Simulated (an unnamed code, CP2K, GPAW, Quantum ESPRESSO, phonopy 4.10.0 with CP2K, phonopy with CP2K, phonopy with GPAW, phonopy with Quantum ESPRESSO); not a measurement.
# TaAgTe3 (Pm-3m): frozen phonons in the unit cell, part 3 of 3

Aim: the zone-centre modes of TaAgTe3 (Pm-3m) from the forces on displaced atoms, in more than one program.

Quantum ESPRESSO 7.5; DFT PBEsol, scalar-relativistic, plane waves, PseudoDojo norm-conserving pseudopotentials (first level; the others are named where they enter).

So far, highest optical zone-centre mode (no LO-TO term) (cm⁻¹): step 5 (from forces to phonons, Quantum ESPRESSO PBEsol (own cell)) 202; step 8 (from forces to phonons, GPAW LDA (own cell)) 212.

The structure was built from a prototype and need not be the compound's stable phase.

**12. From forces to phonons, CP2K GFN1-xTB**

Level of this step: GFN1-xTB tight binding, periodic (phonopy 4.10.0 with CP2K).

File phonons.py:

```python
import numpy as np
import phonopy

ph = phonopy.load('phonopy_disp.yaml', produce_fc=False, is_nac=False)
f = np.load('forces.npy')
ph.forces = f - f.mean(axis=1, keepdims=True)
ph.produce_force_constants()
ph.symmetrize_force_constants()
ph.run_qpoints([[0, 0, 0]])
print('THz', np.round(ph.qpoints.frequencies[0], 3))
ph.set_irreps([0, 0, 0], degeneracy_tolerance=0.05)
ph.show_irreps()
```

Started as:

```
$ python phonons.py
```

Log:

```text
THz [-3.359 -3.359 -3.359 -2.312 -2.312 -2.312 -2.024 -2.024 -2.024 -0.
 -0.     0.     7.316  7.316  7.316]

-------------------------------
  Irreducible representations
-------------------------------
q-point: [0. 0. 0.]
Point group: m-3m
Point group at q-point: m-3m

Original rotation matrices:

     1         2         3         4         5         6
 --------  --------  --------  --------  --------  --------
  1  0  0  -1  0  0   0 -1  0   0  1  0  -1  0  0   1  0  0
  0  1  0   0 -1  0   1  0  0  -1  0  0   0 -1  0   0  1  0
  0  0  1   0  0 -1   0  0  1   0  0 -1   0  0  1   0  0 -1

     7         8         9        10        11        12
 --------  --------  --------  --------  --------  --------
[...]
13        14        15        16        17        18
 --------  --------  --------  --------  --------  --------
[...]
37        38        39        40        41        42
[...]
43        44        45        46        47        48
[...]
Transformation matrix:

 1.000  0.000  0.000
 0.000  1.000  0.000
[...]
C2        sgd       C3        S6        C4        S4
[...]
C3        S6        C2        sgd       C3        S6
[...]
C4        S4        C3        S6        C4        S4
[...]
C3        S6        C2        sgd       C3        S6
 --------  --------  --------  --------  --------  --------
[...]
C2        sgd       C3        S6        C4        S4
 --------  --------  --------  --------  --------  --------
[...]
0  0 -1   0  0  1   0  0 -1   0  0  1   0  0 -1   0  0  1
  0 -1  0   0  1  0  -1  0  0   1  0  0   0  1  0   0 -1  0

Character table:

  1 (  -3.359): T1u
    ( 3,   0.0) ( 3, 180.0) ( 1,   0.0) ( 1, 180.0) ( 1, 180.0) ( 1,   0.0)
    ( 1,   0.0) ( 1, 180.0) ( 1, 180.0) ( 1,   0.0) ( 1, 180.0) ( 1,   0.0)
    ( 1, 180.0) ( 1,   0.0) ( 1, 180.0) ( 1,   0.0) ( 0,   0.0) ( 0,   0.0)
[...]
4 (  -2.312): T2u
[...]
7 (  -2.024): T1u
[...]
10 (  -0.000): T1u
[...]
13 (   7.316): T1u
[...]
( 0,   0.0) ( 0,   0.0) ( 1, 180.0) ( 1,   0.0) ( 0,   0.0) ( 0,   0.0)
    ( 1, 180.0) ( 1,   0.0) ( 0,   0.0) ( 0,   0.0) ( 1,   0.0) ( 1, 180.0)
```

Worked out from the results:

- highest optical zone-centre mode (no LO-TO term): 244.0 cm⁻¹
- lowest optical zone-centre mode: -112.0 cm⁻¹

No LO-TO term; unit eigenvectors of the mass-weighted matrix. Modes at Γ, with each element's share of the kinetic energy (negative means imaginary):

| mode | frequency (cm⁻¹) | symmetry | Ag % | Ta % | Te % |
| --- | --- | --- | --- | --- | --- |
| 1 | -112.0 | T1u | 64 | 1 | 35 |
| 2 | -112.0 | T1u | 64 | 1 | 35 |
| 3 | -112.0 | T1u | 64 | 1 | 35 |
| 4 | -77.1 | T2u | 0 | 0 | 100 |
| 5 | -77.1 | T2u | 0 | 0 | 100 |
| 6 | -77.1 | T2u | 0 | 0 | 100 |
| 7 | -67.5 | T1u | 20 | 46 | 34 |
| 8 | -67.5 | T1u | 20 | 46 | 34 |
| 9 | -67.5 | T1u | 20 | 46 | 34 |
| 10 | 0.0 | T1u | 16 | 27 | 57 |
| 11 | 0.0 | T1u | 16 | 27 | 57 |
| 12 | 0.0 | T1u | 16 | 27 | 57 |
| 13 | 244.0 | T1u | 0 | 26 | 74 |
| 14 | 244.0 | T1u | 0 | 26 | 74 |
| 15 | 244.0 | T1u | 0 | 26 | 74 |

Displacements in mode 1 (-112.0 cm⁻¹), the largest set to 1:
```
Ag1  1.00 -0.01 -0.01
Ta2  0.12  0.00  0.00
Te3 -0.48  0.01  0.00
Te4 -0.48  0.00  0.00
Te5 -0.05  0.01  0.00
```

Displacements in mode 9 (-67.5 cm⁻¹), the largest set to 1:
```
Ag1 -0.86 -0.22 -0.31
Ta2  1.00  0.26  0.36
Te3 -0.61 -0.16  0.19
Te4 -0.61  0.14 -0.22
Te5  0.54 -0.16 -0.22
```

The highest optical mode goes from 202 cm⁻¹ in the first level to 244 cm⁻¹ in the same cell, which was relaxed with PBEsol and not with GFN1-xTB.

**13. The two compared: Quantum ESPRESSO PBEsol PseudoDojo 74 (own cell) and CP2K GFN1-xTB**

Worked out from the results:

| Item | Value |
| --- | --- |
| root-mean-square difference | 50.17 cm⁻¹ |
| largest difference | 77.77 cm⁻¹ |

Optical modes, paired by symmetry label. Frequencies side by side, by row:

| q (reciprocal lattice) | mode | Quantum ESPRESSO PBEsol PseudoDojo 74 (own cell) (cm⁻¹) | CP2K GFN1-xTB (cm⁻¹) |
| --- | --- | --- | --- |
| 0 0 0 | 1 | -71.59 | -77.12 |
| 0 0 0 | 2 | -71.59 | -77.12 |
| 0 0 0 | 3 | -71.59 | -77.12 |
| 0 0 0 | 4 | -64.75 | -112 |
| 0 0 0 | 5 | -64.75 | -112 |
| 0 0 0 | 6 | -64.75 | -112 |
| 0 0 0 | 10 | 10.26 | -67.51 |
| 0 0 0 | 11 | 10.26 | -67.51 |
| 0 0 0 | 12 | 10.26 | -67.51 |
| 0 0 0 | 13 | 202.2 | 244 |
| 0 0 0 | 14 | 202.2 | 244 |
| 0 0 0 | 15 | 202.2 | 244 |

The largest difference on the solved modes is 77.8 cm⁻¹, 38 % of the first level's highest frequency, on a mode that goes from 10 to 68i cm⁻¹.

**14. The ladder**

Results are set side by side.

Optical modes at the zone centre, no LO-TO term. Levels:

| level | volume (Å³/atom) | highest (cm⁻¹) | median (cm⁻¹) | lowest optical (cm⁻¹) | imaginary modes |
| --- | --- | --- | --- | --- | --- |
| Quantum ESPRESSO PBEsol PseudoDojo 74 (own cell) | 30.62 | 202.2 | -27.2 | -71.6 | 6 |
| GPAW LDA 500 (own cell) | 29.49 | 212.2 | -41.2 | -70.5 | 9 |
| CP2K GFN1-xTB | 30.62 | 244 | -72.3 | -112 | 9 |

The highest mode spans 202.2 to 244.0 cm⁻¹ over the rows.

**15. What came out**

```json
{"space group after relaxation": "Pm-3m", "highest and lowest optical mode, Quantum ESPRESSO PBEsol PseudoDojo 74 (own cell)": "202 and -72 cm⁻¹", "highest and lowest optical mode, GPAW LDA 500 (own cell)": "212 and -70 cm⁻¹", "highest and lowest optical mode, CP2K GFN1-xTB": "244 and -112 cm⁻¹", "highest optical zone-centre mode (no LO-TO term) (first level)": "202.2 cm⁻¹"}
```

With Quantum ESPRESSO PBEsol the optical modes of TaAgTe3 at the zone centre run from 72i to 202 cm⁻¹, so the structure is a saddle point at this level. In the first level's cell, CP2K GFN1-xTB misses Quantum ESPRESSO PBEsol PseudoDojo 74 by 25 % of its highest frequency (root mean square). Each in its own relaxed cell, GPAW LDA 500 misses Quantum ESPRESSO PBEsol PseudoDojo 74 by 6.3 % of its highest frequency (root mean square). GPAW LDA 500 (own cell) and CP2K GFN1-xTB stand 19 % apart by the same measure. Imaginary modes count as negative numbers here; near zero a small change of the force constants moves a frequency far, so these shares overstate differences in soft modes and another measure could rank the levels otherwise. The levels ran on unlike k meshes (6×6×6 and 8×8×8), which enters the differences in a metal. Where modes are paired by rank, a crossing of modes can hide larger changes than these shares show. No phonons were obtained from GPAW LDA dzp. Every level has imaginary modes at the zone centre, so this structure is a saddle point. Fitted and semiempirical models are trusted only near the systems that they were fitted to. These are harmonic frequencies at zero temperature: anharmonic shifts and linewidths and thermal expansion are left out. Spin-orbit coupling is left out, which can matter for the heavy elements here. In a metal the frequencies hang on the k mesh and the smearing, most of all near Kohn anomalies. The unnamed code's run uses PAW files made for PBE under another functional. The structure is a hypothetical one, built on a prototype. The electrons are smeared by 0.0999611 and 0.1 eV in the forces, which acts like an electron temperature; in a metal or semimetal, modes can move by several per cent with it and with the k mesh.

Wall times in the study that this comes from, which may hold more runs than are used here (TaAgTe3, 5 atoms), all on 4 threads of Arm Neoverse V1, shared host:

| program | run | level | k-mesh | cutoff | supercell | wall time |
| --- | --- | --- | --- | --- | --- | --- |
| unnamed code | SCF | PBEsol | 4×4×4 | 420 eV | – | 2.3 s |

[Host names and launcher messages were left out of these logs when they were recorded.]

[Logs are printed without paths, hosts, clocks, repeated set-up lines and the standing remarks that a program may print on its own settings, such as how far it seeks lower states.]

[Hosts, paths, dates, database ids (printed as entryN), source tags and the programs' standing remarks are cut or masked in the printed files.]
